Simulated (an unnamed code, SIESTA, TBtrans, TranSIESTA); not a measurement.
# Transport through two Pb(111) faces with their outer planes 4.4 Å apart, part 2 of 4

Which level of theory is enough for the transmission of two Pb(111) faces with their outer planes 4.4 Å apart? The current runs along the third cell vector; the first and last atoms are layers of the leads.

SIESTA 5.4.2, TranSIESTA 5.4.2, TBtrans 5.4.2 and the unnamed code; PBE, numerical atomic orbitals (DZP), PseudoDojo norm-conserving files converted to PSML; other levels are named step by step (the session's first sound run).

So far. Step 2 (Bulk run of the lead): SIESTA lists orbital radii in bohr. The longest on the lead's atoms, 7.64 bohr, is 4.04 Å, so two such orbitals overlap up to 8.09 Å; the nearest atoms of layers two apart are 11.80 Å apart. The projectors of the pseudopotentials let the Hamiltonian reach a little farther than the overlap. Step 3 (Self-consistent junction, 0 V, case PBE, DZP): The open region is not held to a fixed charge; it ends 1.0e-4 electron over neutrality, which is small.

### 4. T(E) at 0 V, case PBE, DZP

This step: PBE, numerical atomic orbitals (DZP), PseudoDojo norm-conserving files converted to PSML; open system by non-equilibrium Green functions (TBtrans 5.4.2).

With the Hamiltonian fixed, the transmission follows on an energy grid along the real axis; no further self-consistency is needed.

Contents of TBT.fdf:

```
TS.Voltage 0 eV
%block TBT.k
  14 0 0 0.0
  0 14 0 0.0
  0 0 1 0.0
%endblock TBT.k
%block TBT.Contour.line
  from -1.02 eV to 1.02 eV
  delta 0.04 eV
  method mid-rule
%endblock TBT.Contour.line
TBT.T.Bulk true
TBT.DOS.Gf true
TBT.T.Eig 0
TBT.Elecs.Eta 0.0001 eV
%include DEV.fdf
```

Launch:

```
$ OMP_NUM_THREADS=1 mpirun -n 4 tbtrans TBT.fdf > dzp.tbt0.out
```

Numbers of over 12 decimals in the logs are rounded to 6 here.

The program printed:

```text
[set-up: chosen lines alone; mixer, timer, moment and ruler lines and repeats of a warning are left out throughout]
                           *  WELCOME TO TBtrans  *
reinit: Reading from file TBT.fdf
reinit: System Label: DEV
tbt: Number of transport k-points = 100
tbt: Electronic temperature (reference)             =  300.0000 K
tbt: No applied bias
tbt:           >> Electrodes <<
tbt: >> Left
tbt:   Chemical shift                               =    0.000000 eV
tbt:   Electronic temperature                       =  300.000000 K
tbt:   Electrode self-energy imaginary Eta          =  0.1000E-03 eV
tbt: >> Right
tbt:   Chemical shift                               =    0.000000 eV
tbt:   Electronic temperature                       =  300.000000 K
tbt:   Electrode self-energy imaginary Eta          =  0.1000E-03 eV
ts:              >> TBtrans contour <<
 Left principal cell is perfect!
 Right principal cell is perfect!
Region (6): [A]-device
  [ 4 -- 9 ]
  [ 1 -- 3 ]
  [ 4 -- 5 ]
  [ 10 -- 12 ]
  [ 8 -- 9 ]
Region (4): [TRI] device region
tbt: Estimated file size of DEV.TBT.nc: 4.268 MB
[...]
Currents (ensure entire Fermi function window):
Left -> Right, V [V] / I [A]:  0.00000     V /  0.00000     A
Left -> Right, V [V] / P [W]:  0.00000     V /  0.00000     W
```

This step gave:

```yaml
transmission_at_the_fermi_level: 0.4100
open_channels_of_the_lead: 1.229
conductance: 0.4115 G₀
conductance_per_area: 2.91e14 S/m²
thermopower: -1.918 μV/K
```

One spin. Table of transmission by energy, zero at the Fermi level:

```
energy (eV)  transmission
     -1.000         0.325
     -0.920         0.337
     -0.800         0.343
     -0.720         0.343
     -0.600         0.349
     -0.520         0.360
     -0.440         0.362
     -0.320         0.375
     -0.240         0.385
     -0.160         0.395
     -0.040         0.409
      0.000         0.410
      0.040         0.416
      0.160         0.431
      0.240         0.441
      0.320         0.456
      0.440         0.489
      0.520         0.484
      0.600         0.482
      0.720         0.486
      0.800         0.506
      0.920         0.538
      1.000         0.564
```

At the mean Fermi level; k in fractions of b1, b2. Transmission by k, the first 40 of 100 rows:

```
      k1         k2    weight         t
 -0.4286  -4.38e-18    0.0102      0.42
 -0.3571   3.06e-17    0.0102    0.5167
 -0.2857  -3.45e-18    0.0102     0.552
 -0.2143  -2.19e-18    0.0102    0.6515
 -0.1429  -1.73e-18    0.0102    0.6117
-0.07143  -8.63e-19    0.0102    0.6051
       0          0  0.005102    0.6025
     0.5  -2.40e-18  0.005102  6.45e-11
 -0.4286    0.07143    0.0102    0.1621
 -0.3571    0.07143    0.0102    0.4895
 -0.2857    0.07143    0.0102     0.573
 -0.2143    0.07143    0.0102    0.4366
 -0.1429    0.07143    0.0102    0.6241
-0.07143    0.07143    0.0102    0.6091
       0    0.07143    0.0102    0.6051
 0.07143    0.07143    0.0102    0.6051
  0.1429    0.07143    0.0102    0.6091
  0.2143    0.07143    0.0102    0.6241
  0.2857    0.07143    0.0102    0.4365
  0.3571    0.07143    0.0102     0.573
  0.4286    0.07143    0.0102    0.4895
     0.5    0.07143    0.0102    0.1621
 -0.4286     0.1429    0.0102  5.58e-10
 -0.3571     0.1429    0.0102    0.3487
 -0.2857     0.1429    0.0102    0.4867
 -0.2143     0.1429    0.0102    0.5156
 -0.1429     0.1429    0.0102    0.6802
-0.07143     0.1429    0.0102    0.6241
       0     0.1429    0.0102    0.6117
 0.07143     0.1429    0.0102    0.6091
  0.1429     0.1429    0.0102    0.6117
  0.2143     0.1429    0.0102    0.6241
  0.2857     0.1429    0.0102    0.6802
  0.3571     0.1429    0.0102    0.5156
  0.4286     0.1429    0.0102    0.4867
     0.5     0.1429    0.0102    0.3487
 -0.4286     0.2143    0.0102    0.1844
 -0.3571     0.2143    0.0102    0.1843
 -0.2857     0.2143    0.0102    0.1254
 -0.2143     0.2143    0.0102    0.3289
```

Mulliken DOS an atom, one spin over height of the atomic layer and energy from the Fermi level.

Values in states/eV, 22 rows by 6 columns, each cell a mean:
```
0.320 0.306 0.369 0.369 0.306 0.320
0.318 0.303 0.356 0.356 0.303 0.318
0.322 0.279 0.338 0.338 0.279 0.322
0.303 0.253 0.342 0.342 0.253 0.303
0.309 0.266 0.360 0.360 0.266 0.309
0.340 0.294 0.374 0.374 0.294 0.340
0.324 0.281 0.354 0.354 0.281 0.324
0.278 0.245 0.329 0.329 0.245 0.278
0.255 0.225 0.321 0.321 0.225 0.255
0.251 0.215 0.309 0.309 0.215 0.251
0.256 0.220 0.306 0.306 0.220 0.256
0.243 0.212 0.299 0.299 0.212 0.243
0.225 0.205 0.290 0.290 0.205 0.225
0.207 0.209 0.288 0.288 0.209 0.207
0.246 0.241 0.318 0.318 0.241 0.246
0.271 0.264 0.333 0.333 0.264 0.271
0.299 0.293 0.338 0.338 0.293 0.299
0.297 0.293 0.325 0.325 0.293 0.297
0.267 0.261 0.303 0.303 0.261 0.267
0.198 0.205 0.274 0.274 0.205 0.198
0.186 0.203 0.271 0.271 0.203 0.186
0.176 0.205 0.269 0.269 0.205 0.176
```
Columns: height of the atomic layer (Å) from 10.2 to 26.2 (not evenly spaced); rows upwards: energy from the Fermi level (eV) from -1 to 1.

One spin. Table of open channels of the lead by energy, zero at the Fermi level:

```csv
energy (eV),open channels of the lead
-1.000,1.05
-0.960,1.05
-0.880,1.05
-0.840,1.05
-0.800,1.05
-0.720,1.14
-0.680,1.20
-0.640,1.23
-0.560,1.29
-0.520,1.29
-0.440,1.26
-0.400,1.26
-0.360,1.26
-0.280,1.11
-0.240,1.17
-0.200,1.17
-0.120,1.23
-0.080,1.23
-0.040,1.23
0.000,1.23
0.040,1.29
0.080,1.29
0.120,1.26
0.200,1.26
0.240,1.26
0.280,1.26
0.360,1.35
0.400,1.35
0.440,1.38
0.520,1.44
0.560,1.44
0.640,1.38
0.680,1.32
0.720,1.32
0.800,1.41
0.840,1.41
0.880,1.47
0.960,1.54
1.000,1.54
```

One spin; device region. The density of states, device by energy, zero at the Fermi level; read off at these points:

| energy (eV) | density of states, device (states/eV) |
| --- | --- |
| -1.000 | 1.29 |
| -0.920 | 1.31 |
| -0.880 | 1.32 |
| -0.800 | 1.35 |
| -0.720 | 1.53 |
| -0.640 | 1.82 |
| -0.600 | 1.82 |
| -0.520 | 1.87 |
| -0.440 | 1.74 |
| -0.360 | 1.70 |
| -0.320 | 1.66 |
| -0.240 | 1.40 |
| -0.160 | 1.43 |
| -0.120 | 1.45 |
| -0.040 | 1.51 |
| 0.000 | 1.53 |
| 0.040 | 1.58 |
| 0.120 | 1.55 |
| 0.160 | 1.54 |
| 0.240 | 1.60 |
| 0.320 | 1.65 |
| 0.360 | 1.84 |
| 0.440 | 1.97 |
| 0.480 | 2.05 |
| 0.520 | 2.01 |
| 0.600 | 1.86 |
| 0.640 | 1.83 |
| 0.720 | 1.85 |
| 0.800 | 1.88 |
| 0.880 | 1.97 |
| 0.920 | 1.97 |
| 1.000 | 1.99 |

The conductance is 0.412 G0. By hand: With G0 = 2e²/h = 77.48 µS, G = 0.412 × 77.48 µS = 31.9 µS, a resistance of 31.4 kΩ a cell. Mott's formula S = −(π²k²T/3e) d ln T/dE has the factor 7.33 µV/K × eV at 300 K; T(−0.05 eV) = 0.4074 and T(+0.05 eV) = 0.4173 give a slope of 0.238 per eV and S ≈ -1.74 µV/K, against -1.92 from the full integral. Per area that is a resistance of 0.00344 Ω µm², or 2.30 fΩ m² once the contact resistance of the lead's 1.248 channels (thermal mean) is taken off.

### 5. The same cell by plane waves

This step: PBE, plane waves with PAW; transmission by layers (unnamed code).

Plane waves have no basis tied to the atoms, so this run checks the orbital bases from outside. It uses PAW potentials and a periodic cell whose end atoms stand for the leads. Level: PBE, plane waves with PAW; transmission by layers.

Contents of input.yaml:

```yaml
crystal:
  lattice:
    - [3.5567471094, 0.0, 0.0]
    - [1.7783735547, 3.0802333515, 0.0]
    - [0.0, 0.0, 36.3447903943]
  atoms:
    - { symbol: Pb, position: [0.0, 0.0, 0.0399516935] }
    - { symbol: Pb, position: [0.333333333, 0.333333333, 0.1198550806] }
    - { symbol: Pb, position: [0.666666667, 0.666666667, 0.1997584676] }
    - { symbol: Pb, position: [0.0, 0.0, 0.2796618547] }
    - { symbol: Pb, position: [0.333333333, 0.333333333, 0.3595652417] }
    - { symbol: Pb, position: [0.666666667, 0.666666667, 0.4394686288] }
    - { symbol: Pb, position: [0.0, 0.0, 0.5605313712] }
    - { symbol: Pb, position: [0.333333333, 0.333333333, 0.6404347583] }
    - { symbol: Pb, position: [0.666666667, 0.666666667, 0.7203381453] }
    - { symbol: Pb, position: [0.0, 0.0, 0.8002415324] }
    - { symbol: Pb, position: [0.333333333, 0.333333333, 0.8801449194] }
    - { symbol: Pb, position: [0.666666667, 0.666666667, 0.9600483065] }
kpoints:
  mp_grid: { grid: [8, 8, 1] }
hamiltonian:
  xc: pbe
scf:
  occupations: { method: fermi_dirac, width: 0.05 }
output:
  transmission: { leads: [[0, 3]], e_range: [-1.0, 1.0], de: 0.04, kmesh: [14, 14] }
  write_potential: true
  write_density: true
  volumetric_format: npy
```

Launch:

```
$ dft run input.yaml --threads 4 --pin off --max-ram 7168MiB --backend cpu --events-out ev --progress --plain --runs-dir out
```

The program printed:

```text
Engine: dft, aarch64-unknown-linux-gnu
Pseudopotentials: kind: paw
Pseudopotential: Pb, paw, valence charge 14, recommended cutoff 420 eV (normal), Pb.paw
Functional definition: PBE
  parameter kappa = 0.804
  parameter beta = 0.066725
  exchange = pbe_x(kappa = kappa, mu = beta*pi^2/3)
  correlation = pbe_c(beta = beta)
Crystal: 12 atoms, lattice volume = 398.179 Å³
Basis set: ecut = 420 eV, 7699 PW (Γ)
Bands: 101, of which v1, the nominal top of the filled ones, is band 84 counted from 1 (83 counted from 0)
Symmetry: 12 space group operations
Space group: P-3m1 (ITA 164), of the structure as read, at distance tolerance 7.4e-5 Å
k-points: 10 of 64
Non-local potential: Pb, projectors of the file, l = 0: 2, l = 1: 2, l = 2: 2, l = 3: 2
PAW form: soft (Blöchl's): semilocal exchange-correlation on the pseudo side does not see the compensation charge
PAW one-centre angular grid: Pb, 590 points (default); XC on 64 Gauss nodes
Initial density: superposition of atomic densities (neutral atoms: chi_scale 0, normalization atom), corrected by the library's trained network
Initial wavefunctions: pseudopotential atomic-orbital guess
Functional: x = pbe(κ = 0.804, μ = 0.219515), c = pbe(β = 0.066725)
SCF iter   1: F=—  HF=-142876.763968 eV  |F-HF|=—  |Δ(HF+E_count)|=         —  Δρ=7.73e-4  dr2=9.88e-2  ethr=1.77e-3  ⟨swp⟩=7.1  Hψ=4459  notcnv=0  defer=8
preconditioner: auto → LDOS  [metal: Δε(μ)=0.035 eV  Ē_g=15.869 eV  σ=0.050 eV  W_gap=0.17  n_scr=104 (ndim 8)  ℏωp=24.1 eV  f_vac=0.021  D(μ)=7.28/eV (n_scr^D=20)  β→1.0]
SCF iter   2: F=—  HF=-142876.765998 eV  |F-HF|=—  |Δ(HF+E_count)|=   2.03e-3  Δρ=2.70e-4  dr2=4.07e-3  ethr=5.88e-5  ⟨swp⟩=1.7  Hψ=1193  notcnv=0  defer=14
SCF iter   3: F=—  HF=-142876.766281 eV  |F-HF|=—  |Δ(HF+E_count)|=   2.82e-4  Δρ=2.36e-4  dr2=4.26e-4  ethr=2.42e-6  ⟨swp⟩=3.0  Hψ=1800  notcnv=0  defer=14
SCF iter   4: F=—  HF=-142876.766187 eV  |F-HF|=—  |Δ(HF+E_count)|=   9.41e-5  Δρ=4.20e-5  dr2=2.28e-5  ethr=2.53e-7  ⟨swp⟩=2.0  Hψ=1780  notcnv=0  defer=14
SCF iter   5: F=—  HF=-142876.766481 eV  |F-HF|=—  |Δ(HF+E_count)|=   2.94e-4  Δρ=1.14e-5  dr2=1.54e-6  ethr=1.36e-8  ⟨swp⟩=2.9  Hψ=1892  notcnv=0  defer=14
SCF iter   6: F=—  HF=-142876.766481 eV  |F-HF|=—  |Δ(HF+E_count)|=   7.86e-9  Δρ=5.07e-6  dr2=2.06e-7  ethr=9.19e-10  ⟨swp⟩=2.1  Hψ=1752  notcnv=0  defer=14
SCF iter   7: F=-142876.766481 eV  HF=-142876.766481 eV  |F-HF|=2.91e-9  |Δ(HF+E_count)|=   3.31e-8  Δρ=1.23e-6  dr2=1.07e-8  ethr=5.95e-11  ⟨swp⟩=9.1  Hψ=3732  notcnv=0
SCF 1 converged in 7 iterations: F = -142876.766481 eV  dr2 = 1.07e-8
  greatest PAW one-centre occupation: 0.979 electrons in one spin orbital (limit 2), on the Pb atom at site 6 (counted from 0), in its partial waves of l = 2
transmission: 109 of 1080 steps passed
transmission: 219 of 1080 steps passed
[...]
transmission: 1080 of 1080 steps passed
SCF converged after 7 iterations
Free energy (F): -142876.766481 eV
Harris-Foulkes:  -142876.766481 eV  (|F-HF|=2.91e-9)
Internal energy: -142876.708548 eV  (E = F + TS)
E sigma→0 (E₀):  -142876.737514 eV
Entropy (-TS):   -0.057932 eV (-4.828 meV/atom)
Fermi energy:    9.755023 eV
--- Per-component energies (eV) ---
  E_band       = -647.793104
  E_kinetic    = 3458.412480
  E_local      = -15256.015643  (includes V_loc(G=0)·N_el)
  E_nonlocal   = 4194.377711
  E_hartree    = 6277.609124
  E_xc         = -2645.306980
  E_vxc        = -1584.399348  (∫ρ·V_xc dr)
  E_paw        = -124865.836854  (= ΣΔE_a)
  E_vpaw       = -4015.384271  (= ΣTr[D̂ρ^β])
  E_aug_tail   = 0.000583  (compensation charges beyond the density's cutoff)
  E_ewald      = -14039.948969
  E_smearing   = -0.057932  (= −TS)
  E_closure    = 0.000000  (closes the sum)
  Σ components = -142876.766481   (vs F -142876.766481, Δ=0.00e0)
--- Band table (eV; the first three rows and the last of 10) ---
  k-point 0: bands = [... 80 lower, 12.4780, 14.3785, 14.8648, 15.0261, 15.0261, 15.0889, 15.0889, 15.2020, ... 13 higher]
  k-point 1: bands = [... 80 lower, 12.3919, 12.7204, 12.8074, 12.9729, 13.1519, 13.3873, 13.5404, 13.7931, ... 13 higher]
  k-point 2: bands = [... 80 lower, 9.9557, 10.0395, 10.2585, 10.4285, 10.7702, 11.1841, 11.3576, 11.5727, ... 13 higher]
  k-point 9: bands = [... 80 lower, 7.7257, 7.8519, 7.9252, 7.9957, 8.6305, 8.8154, 8.9638, 8.9666, ... 13 higher]
--- Transmission ---
  basis      : 91 plane waves across, 45 finite elements along
  points     : 24, standing for a mesh of 14 x 14
  energies   : 51 from -1.000000 to 1.000000 eV about the Fermi level, 0.040000 eV apart; the leads are filled to 0.000000 eV, and channels, transmission and decay are at 0.000000 eV
  crystal 0  : Pb3, at the sites [0, 3], period 8.7122 Å, over 34.85 Å; its Hamiltonian steps by up to 189.6 meV: too much for a lead, lay more layers or, if its atoms are ordered, name the step of that order
    offset         : up to 0.0000 Å between an atom of the period and one for which it stands
    channels       : 1.229592e0 a spin
    conductance    : none, the energies end too early or step too widely for 300 K: set another output.transmission.e_range or a lower de, or, where they end at an eighth of basis.ecutwfc, a higher one
    slowest decay  : 0.0675 /Å at (-0.4286, 0.1429)
  junction   : crystal 0 to crystal 0, -0.00 to 27.63 Å
    transmission   : 4.189261e-1 a spin
    conductance    : none, the energies end too early or step too widely for 300 K: set another output.transmission.e_range or a lower de, or, where they end at an eighth of basis.ecutwfc, a higher one
```

Wall time 1.8 min (4 threads); peak memory 1.1 GiB.

Numbers from this step:

```
free energy                     : -142876.7665 eV
transmission at the Fermi level : 0.4189
```

One spin. Table of transmission by energy, zero at the Fermi level:

```
energy (eV)  transmission
     -1.000         0.327
     -0.920         0.338
     -0.880         0.341
     -0.800         0.340
     -0.720         0.349
     -0.640         0.349
     -0.600         0.353
     -0.560         0.369
     -0.520         0.357
     -0.440         0.364
     -0.360         0.376
     -0.320         0.369
     -0.240         0.388
     -0.160         0.399
     -0.120         0.407
     -0.040         0.411
      0.000         0.419
      0.040         0.423
      0.120         0.448
      0.160         0.434
      0.240         0.451
      0.320         0.475
      0.360         0.474
      0.440         0.486
      0.520         0.493
      0.600         0.488
      0.640         0.490
      0.720         0.511
      0.800         0.520
      0.880         0.544
      0.920         0.560
      1.000         0.559
```

One spin. The open channels of the lead by energy, zero at the Fermi level:

energy (eV), open channels of the lead and a bar from the least value:
```
   -1.000       1.05 ##
   -0.920       1.05 ##
   -0.800       1.02 
   -0.720       1.20 ###########
   -0.600       1.29 ################
   -0.520       1.29 ################
   -0.440       1.26 ##############
   -0.320       1.11 #####
   -0.240       1.17 #########
   -0.160       1.23 ############
   -0.040       1.23 ############
    0.000       1.23 ############
    0.040       1.29 ################
    0.160       1.26 ##############
    0.240       1.26 ##############
    0.320       1.35 ###################
    0.440       1.44 #########################
    0.520       1.38 #####################
    0.600       1.38 #####################
    0.720       1.44 #########################
    0.800       1.47 ##########################
    0.920       1.54 ##############################
    1.000       1.51 ############################
```

The transmission at the Fermi level is 0.419.

The transmission at the Fermi level comes to 0.419.

### 6. The junction at zero bias, case basis TZP, energy shift 0.002 Ry

This step: PBE, numerical atomic orbitals (TZP), PseudoDojo norm-conserving files converted to PSML; open system by non-equilibrium Green functions (TranSIESTA 5.4.2).

Changed here: basis TZP, energy shift 0.002 Ry. A smaller basis is cheaper as a rule and a larger one more complete; the conductance shows what that is worth. The electrode was run again at this level first.

Contents of DEV.fdf:

```
SystemLabel DEV
NumberOfAtoms 12
NumberOfSpecies 1
%block ChemicalSpeciesLabel
  1 82 Pb
%endblock ChemicalSpeciesLabel
LatticeConstant 1.0 Ang
%block LatticeVectors
  3.556747 0.000000 0.000000
  1.778374 3.080233 0.000000
  0.000000 0.000000 36.344790
%endblock LatticeVectors
AtomicCoordinatesFormat Ang
%block AtomicCoordinatesAndAtomicSpecies
  0.000000 0.000000 1.452036 1
  1.778374 1.026744 4.356108 1
  3.556747 2.053489 7.260180 1
  0.000000 0.000000 10.164251 1
  1.778374 1.026744 13.068323 1
  3.556747 2.053489 15.972395 1
  0.000000 0.000000 20.372395 1
  1.778374 1.026744 23.276467 1
  3.556747 2.053489 26.180539 1
  0.000000 0.000000 29.084611 1
  1.778374 1.026744 31.988683 1
  3.556747 2.053489 34.892754 1
%endblock AtomicCoordinatesAndAtomicSpecies
XC.Functional GGA
XC.Authors PBE
PAO.BasisSize TZP
PAO.EnergyShift 0.002 Ry
PAO.SplitNorm 0.15
Mesh.Cutoff 250 Ry
ElectronicTemperature 300 K
Spin non-polarized
MaxSCFIterations 200
SCF.MustConverge true
SCF.DM.Tolerance 0.002
SCF.H.Tolerance 0.03 eV
TS.SCF.DM.Tolerance 0.0001
TS.SCF.H.Tolerance 2.205e-04 Ry
SCF.Mixer.Method Pulay
SCF.Mixer.Weight 0.05
SCF.Mixer.History 10
WriteMullikenPop 1
%block kgrid.MonkhorstPack
  8 0 0 0.0
  0 8 0 0.0
  0 0 2 0.0
%endblock kgrid.MonkhorstPack
%block TS.Elecs
  Left
  Right
%endblock TS.Elecs
%block TS.Elec.Left
  HS ELEC.TSHS
  DM-init bulk
  chemical-potential Left
  semi-inf-direction -A3
  electrode-position 1
  bulk true
  Eta 0.0001 eV
  Out-of-core true
  tbt.Out-of-core false
%endblock TS.Elec.Left
%block TS.Elec.Right
  HS ELEC.TSHS
  DM-init bulk
  chemical-potential Right
  semi-inf-direction +A3
  electrode-position end -1
  bulk true
  Eta 0.0001 eV
  Out-of-core true
  tbt.Out-of-core false
%endblock TS.Elec.Right
%block TS.ChemPots
  Left
  Right
%endblock TS.ChemPots
%block TS.ChemPot.Left
  mu V/2
  contour.eq
    begin
      C-Left
      T-Left
    end
%endblock TS.ChemPot.Left
%block TS.Contour.C-Left
  part circle
  from -40.0 eV + V/2 to -10 kT + V/2
  points 25
  method g-legendre
%endblock TS.Contour.C-Left
%block TS.Contour.T-Left
  part tail
  from prev to inf
  points 10
  method g-fermi
%endblock TS.Contour.T-Left
%block TS.ChemPot.Right
  mu -V/2
  contour.eq
    begin
      C-Right
      T-Right
    end
%endblock TS.ChemPot.Right
%block TS.Contour.C-Right
  part circle
  from -40.0 eV - V/2 to -10 kT - V/2
  points 25
  method g-legendre
%endblock TS.Contour.C-Right
%block TS.Contour.T-Right
  part tail
  from prev to inf
  points 10
  method g-fermi
%endblock TS.Contour.T-Right
TS.Elecs.Neglect.Principal true
TS.Contours.Eq.Pole 2.5 eV
%block TS.Contours.nEq
  neq
%endblock TS.Contours.nEq
%block TS.Contour.nEq.neq
  part line
  from -|V|/2 - 5 kT to |V|/2 + 5 kT
  delta 0.02 eV
  method mid-rule
%endblock TS.Contour.nEq.neq
Diag.ParallelOverK true
SaveElectrostaticPotential true
DM.UseSaveDM true
SolutionMethod transiesta
TS.Voltage 0 eV
TS.SCF.dQ.Converge false
TS.Contours.nEq.Eta 0.005 eV
```

Launch:

```
$ OMP_NUM_THREADS=1 mpirun -n 4 siesta DEV.fdf > long.scf0.out
```

The program printed:

```text
[...]
initatomlists: Number of atoms, orbitals, and projectors:     12   264   216
siesta: k-grid: Number of k-points = 77
ts: Voltage                                         =    0.0000 Volts
Attempting to read DM, EDM from TSDE file... Failed...
Attempting to read DM from file... Failed...
InitMesh: MESH = 30 x 30 x 360 = 324000
[...]
iscf     Eharris(eV)        E_KS(eV)     FreeEng(eV)     dDmax    Ef(eV) dHmax(eV)
[...]
ts-scf:   26   -26254.025845   -26254.027404   -26254.027404  0.000248 -4.456228  0.001489
[...]
ts-scf:   28   -26254.029255   -26254.028003   -26254.028003  0.000110 -4.456228  0.000470
ts-q:    83.560    41.558     0.441    41.558     0.441  0.254E-03
ts-scf:   29   -26254.027210   -26254.027607   -26254.027607  0.000087 -4.456228  0.000395
[...]
SCF Convergence by DM+H criterion
max |DM_out - DM_in|         :     0.0000871737
max |H_out - H_in|      (eV) :     0.0003950799
     Q(TS) - Q(dev)          :     0.0002536773
SCF cycle converged after 29 iterations
Total charge                  [Q]  :    168.00025
Excess charge                [dQ]  :  2.53677E-04
siesta:         Total =  -22979.835055
siesta:         Fermi =      -4.456228
Job completed
```

The open region is not held to a fixed charge; it ends 2.5e-4 electron over neutrality, which is small.

(Continued in part 3 of 4.)

[Logs are printed without paths, hosts, clocks, repeated set-up lines and the standing remarks that a program may print on its own settings, such as how far it seeks lower states.]

[Hosts, paths, dates, database ids (printed as entryN), source tags and the programs' standing remarks are cut or masked in the printed files.]

[The hand estimate by Mott's formula is printed only where it lies within 25 % of the full integral.]
